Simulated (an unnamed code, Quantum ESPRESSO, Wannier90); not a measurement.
# Ballistic channels from Wannier functions: straight Pd chain, spacing 2.50 Å, part 3 of 6

Aim: a Wannier model and the conductance steps that follow from it, for this wire: straight Pd chain, spacing 2.50 Å.

Quantum ESPRESSO 7.5 and Wannier90 3.1.0; plane-wave DFT, PBE, GBRV ultrasoft pseudopotentials; cross-check by the unnamed code with PAW datasets.

So far. Step 2 (Self-consistent run): The run needed 14 iterations to bring the estimated error under 1e-07 Ry. Step 6 (Wannier functions and transport, with dis_win_max − E_F …): The outer window must hold at least num_wann states at every k: widen it, with enough bands computed to fill it.

## (7) Neighbour list from wannier90 -pp

Level of this step: maximally localised Wannier functions and ballistic conductance; plane-wave DFT, PBE, GBRV ultrasoft pseudopotentials (Wannier90).

The cure tried: a wider outer window, at both ends where needed.

The .win file sets projections and windows: states in the frozen window are kept exactly, the outer window gives room to disentangle.

Contents of wan.win:

```
num_wann = 9
num_bands = 37
num_iter = 200
num_print_cycles = 20
conv_tol = 1e-8
conv_window = 5
guiding_centres = true
dis_num_iter = 1500
dis_conv_tol = 1e-8
dis_win_min = -14.0875
dis_win_max = 16.9125
dis_froz_max = -1.5875
search_shells = 120
fermi_energy = -3.0875

transport = true
transport_mode = bulk
one_dim_axis = z
dist_cutoff = 17.4
dist_cutoff_mode = one_dim
tran_win_min = -4.0
tran_win_max = 2.0
tran_energy_step = 0.02

bands_plot = true
bands_num_points = 96
begin kpoint_path
G 0.0 0.0 0.0 Z 0.0 0.0 0.5
end kpoint_path

begin projections
Pd:s;p;d
end projections

begin unit_cell_cart
ang
  8.0000000000 0.0000000000 0.0000000000
  0.0000000000 8.0000000000 0.0000000000
  0.0000000000 0.0000000000 2.5000000000
end unit_cell_cart

begin atoms_frac
  Pd 0.0000000000 0.0000000000 0.0000000000
end atoms_frac

mp_grid = 1 1 14
begin kpoints
  0.0 0.0 0.0000000000
  0.0 0.0 0.0714285714
  0.0 0.0 0.1428571429
  0.0 0.0 0.2142857143
  0.0 0.0 0.2857142857
  0.0 0.0 0.3571428571
  0.0 0.0 0.4285714286
  0.0 0.0 0.5000000000
  0.0 0.0 0.5714285714
  0.0 0.0 0.6428571429
  0.0 0.0 0.7142857143
  0.0 0.0 0.7857142857
  0.0 0.0 0.8571428571
  0.0 0.0 0.9285714286
end kpoints
```

The run is started by

```sh
> OMP_NUM_THREADS=1 wannier90.x -pp wan > wan.pp.log
```

The log of the run:

```text
[banner, memory and clock lines left out]
+---------------------------------------------------+
             |                                                   |
             |                   WANNIER90                       |
             |                                                   |
             +---------------------------------------------------+
             |                                                   |
             |        Welcome to the Maximally-Localized         |
             |        Generalized Wannier Functions code         |
             |                             |
             |                                                   |
             |                                                   |
             |  Wannier90 Developer Group:                       |
             |    Giovanni Pizzi    (EPFL)                       |
             |    Valerio Vitale    (Cambridge)                  |
             |    David Vanderbilt  (Rutgers University)         |
             |    Nicola Marzari    (EPFL)                       |
             |    Ivo Souza         (Universidad del Pais Vasco) |
             |    Arash A. Mostofi  (Imperial College London)    |
             |    Jonathan R. Yates (University of Oxford)       |
             |                                                   |
             |  For the full list of Wannier90 3.x authors,      |
             |  please check the code documentation and the      |
             |  README on the GitHub page of the code            |
             |                                                   |
             |                                                   |
             |                                                   |
             |  [ref] "Wannier90 as a community code:            |
             |        new features and applications",            |
             |        165902 (2020).                             |
             |            |
             |                                                   |
             |  in any publications arising from the use of      |
             |                                                   |
             |  [ref] "Maximally Localized Generalised Wannier   |
             |         Functions for Composite Energy Bands"     |
             |         N. Marzari and D. Vanderbilt              |
             |         Phys. Rev. B 56 12847 (1997)              |
             |                                                   |
             |  [ref] "Maximally Localized Wannier Functions     |
             |         for Entangled Energy Bands"               |
             |         I. Souza, N. Marzari and D. Vanderbilt    |
             |         Phys. Rev. B 65 035109 (2001)             |
             |                                                   |
             |                                                   |
             | Copyright (c) 1996-2020                           |
             |        The Wannier90 Developer Group and          |
             |        individual contributors                    |
             |                                                   |
             |      Release: 3.1.0        5th March    2020      |
             |                                                   |
             | This program is free software; you can            |
             | redistribute it and/or modify it under the terms  |
             | of the GNU General Public License as published by |
             | the Free Software Foundation; either version 2 of |
             | the License, or (at your option) any later version|
             |                                                   |
             | This program is distributed in the hope that it   |
             | will be useful, but WITHOUT ANY WARRANTY; without |
             | even the implied warranty of MERCHANTABILITY or   |
             | FITNESS FOR A PARTICULAR PURPOSE. See the GNU     |
             | General Public License for more details.          |
             |                                                   |
             | You should have received a copy of the GNU General|
             | Public License along with this program; if not,   |
             | write to the Free Software Foundation, Inc.,      |
             | 675 Mass Ave, Cambridge, MA 02139, USA.           |
             |                                                   |
             +---------------------------------------------------+
             +---------------------------------------------------+

 ******************************************************************************
 * -> Using CODATA 2006 constant values                                       *
 *    (                      *
 * -> Using Bohr value from CODATA                                            *
 ******************************************************************************

 Running in serial (with parallel executable)

                                    ------
                                    SYSTEM
                                    ------

                              Lattice Vectors (Ang)
                    a_1     8.000000   0.000000   0.000000
                    a_2     0.000000   8.000000   0.000000
                    a_3     0.000000   0.000000   2.500000

                   Unit Cell Volume:     160.00000  (Ang^3)

                        Reciprocal-Space Vectors (Ang^-1)
                    b_1     0.785398   0.000000   0.000000
                    b_2     0.000000   0.785398   0.000000
                    b_3     0.000000   0.000000   2.513274

 *----------------------------------------------------------------------------*
 |   Site       Fractional Coordinate          Cartesian Coordinate (Ang)     |
 +----------------------------------------------------------------------------+
 | Pd   1   0.00000   0.00000   0.00000   |    0.00000   0.00000   0.00000    |
 *----------------------------------------------------------------------------*
                                ------------
                                K-POINT GRID
                                ------------

             Grid size =  1 x  1 x 14      Total points =   14

 *---------------------------------- MAIN ------------------------------------*
 |  Number of Wannier Functions               :                 9             |
 |  Number of Objective Wannier Functions     :                 9             |
 |  Number of input Bloch states              :                37             |
 |  Output verbosity (1=low, 5=high)          :                 1             |
[...]
|  Write on-site energies <0n|H|0n> to file  :                 F             |
 |  Use guiding centre to control phases      :                 T             |
 |  Use phases for initial projections        :                 F             |
 |  Iterations before starting guiding centres:                 0             |
 |  Iterations between using guiding centres  :                 1             |
 *----------------------------------------------------------------------------*
 *------------------------------- DISENTANGLE --------------------------------*
 |  Using band disentanglement                :                 T             |
 |  Total number of iterations                :              1500             |
 |  Mixing ratio                              :             0.500             |
 |  Convergence tolerence                     :         1.000E-08             |
 |  Convergence window                        :                 3             |
 *----------------------------------------------------------------------------*
 *-------------------------------- PLOTTING ----------------------------------*
 |  Plotting interpolated bandstructure       :                 T             |
 |   Number of K-path sections                :                 1             |
 |   Divisions along first K-path section     :                96             |
 |   Output format                            :           gnuplot             |
 |   Output mode                              :               s-k             |
 *----------------------------------------------------------------------------*
 |   K-space path sections:                                                   |
 |    From: G       0.000  0.000  0.000     To: Z       0.000  0.000  0.500   |
 *----------------------------------------------------------------------------*
 *------------------------------- TRANSPORT ----------------------------------*
 |  Transport mode                            :              bulk             |
 |   Hamiltonian from external files          :                 F             |
 |   System extended in                       :                 z             |
 |   Centre of the unit cell to which WF are translated (fract. coords):      |
 |                                       0.000000,    0.000000,    0.000000   |
 |  Fermi energy (eV)                         :            -3.087             |
 *----------------------------------------------------------------------------*

 *---------------------------------- K-MESH ----------------------------------*
 +----------------------------------------------------------------------------+
 |                    Distance to Nearest-Neighbour Shells                    |
 |                    ------------------------------------                    |
 |          Shell             Distance (Ang^-1)          Multiplicity         |
 |          -----             -----------------          ------------         |
 |             1                   0.179520                      2            |
 |             2                   0.359039                      2            |
 |             3                   0.538559                      2            |
 |             4                   0.718078                      2            |
 |             5                   0.785398                      4            |
 |             6                   0.805653                      8            |
 |             7                   0.863574                      8            |
 |             8                   0.897598                      2            |
 |             9                   0.952311                      8            |
 |            10                   1.064184                      8            |
 |            11                   1.077117                      2            |
 |            12                   1.110721                      4            |
 |            13                   1.125135                      8            |
 |            14                   1.167309                      8            |
 |            15                   1.192700                      8            |
 |            16                   1.234401                      8            |
[...]
|           113                   2.962923                     16            |
 |           114                   2.963773                      8            |
 |           115                   2.970646                     16            |
 |           116                   2.972256                      8            |
 |           117                   2.977757                      8            |
 |           118                   3.029725                     16            |
 |           119                   3.051833                      2            |
 |           120                   3.064511                     16            |
 +----------------------------------------------------------------------------+
 | The b-vectors are chosen automatically                                     |
 | The following shells are used:   1,  5                                     |
 +----------------------------------------------------------------------------+
 |                        Shell   # Nearest-Neighbours                        |
 |                        -----   --------------------                        |
 |                          1               2                                 |
 |                          5               4                                 |
 +----------------------------------------------------------------------------+
 | Completeness relation is fully satisfied [Eq. (B1), PRB 56, 12847 (1997)]  |
 +----------------------------------------------------------------------------+
 |                  b_k Vectors (Ang^-1) and Weights (Ang^2)                  |
 |                  ----------------------------------------                  |
 |            No.         b_k(x)      b_k(y)      b_k(z)        w_b           |
 |            ---        --------------------------------     --------        |
 |             1         0.000000    0.000000    0.179520    15.514806        |
 |             2         0.000000    0.000000   -0.179520    15.514806        |
 |             3         0.785398    0.000000    0.000000     0.810569        |
 |             4         0.000000    0.785398    0.000000     0.810569        |
 |             5         0.000000   -0.785398    0.000000     0.810569        |
 |             6        -0.785398    0.000000    0.000000     0.810569        |
 +----------------------------------------------------------------------------+
 |                           b_k Directions (Ang^-1)                          |
 |                           -----------------------                          |
 |            No.           x           y           z                         |
 |            ---        --------------------------------                     |
 |             1         0.000000    0.000000    0.179520                     |
 |             2         0.785398    0.000000    0.000000                     |
 |             3         0.000000    0.785398    0.000000                     |
 +----------------------------------------------------------------------------+

 *============================================================================*

 Starting a new Wannier90 calculation ...

 Exiting... wan.nnkp written.
```

Hardware: 1 MPI rank of Intel Xeon Platinum 8488C (Sapphire Rapids), shared host.

## (8) Overlaps and projections

pw2wannier90.x computes the overlaps between neighbouring k-points and the projections.

Contents of wan.p2w.in:

```
&inputpp
  prefix = 'nscf'
  outdir = './out'
  seedname = 'wan'
  write_mmn = .true.
  write_amn = .true.
  write_unk = .false.
/
```

The run is started by

```sh
> OMP_NUM_THREADS=1 mpirun -n 4 pw2wannier90.x -in wan.p2w.in > wan.p2w.out
```

The log of the run:

```text
[banner, memory and clock lines left out]
Program PW2WANNIER v.7.5 starts
[citation notice left out]

[...]
Reading nscf_save data

     ./out/nscf.save/

[...]
negative rho (up, down):  6.779E-02 0.000E+00
     Reading collected, re-writing distributed wavefunctions

      Spin CASE ( default = unpolarized )

  Wannier mode is: standalone

  -----------------
  *** Reading nnkp
  -----------------

  Checking info from wannier.nnkp file

  - Real lattice is ok
  - Reciprocal lattice is ok
  - K-points are ok
  - Number of wannier functions is ok (  9)
  - All guiding functions are given

  Projections:
    0.000000    0.000000    0.000000  0  1  1    1.000000
    0.000000    0.000000    0.000000  1  1  1    1.000000
    0.000000    0.000000    0.000000  1  2  1    1.000000
    0.000000    0.000000    0.000000  1  3  1    1.000000
    0.000000    0.000000    0.000000  2  1  1    1.000000
    0.000000    0.000000    0.000000  2  2  1    1.000000
    0.000000    0.000000    0.000000  2  3  1    1.000000
    0.000000    0.000000    0.000000  2  4  1    1.000000
    0.000000    0.000000    0.000000  2  5  1    1.000000

  Reading data about k-point neighbours

  All neighbours are found

  Opening pp-files

  *** Compute  A projections

  Number of local k points =       14
       1       2       3       4       5       6       7       8       9      10
      11      12      13      14
  AMN calculated

  ---------------
  *** Compute  M
  ---------------

  Number of local k points =       14
       1       2       3       4       5       6       7       8       9      10
      11      12      13      14
  MMN calculated

  *** Orbital terms are not computed

  *** SHC terms are not computed

  ----------------
  *** Write bands
  ----------------

  *** Plot info is not printed

  *** Parity info is not printed

  ------------
  *** Stop pp
  ------------

     Internal routines:
```

Hardware: 4 MPI ranks.

(Part 3 of 6 ends here.)

[Logs are printed without paths, hosts, clocks, repeated set-up lines and the standing remarks that a program may print on its own settings, such as how far it seeks lower states.]

[Hosts, paths, dates, database ids (printed as entryN), source tags and the programs' standing remarks are cut or masked in the printed files.]

[Maps of the electrostatic potential energy from the unnamed code leave out the sawtooth potential of an applied field or a dipole correction, so their vacuum need not be flat; planar profiles and work functions include it.]
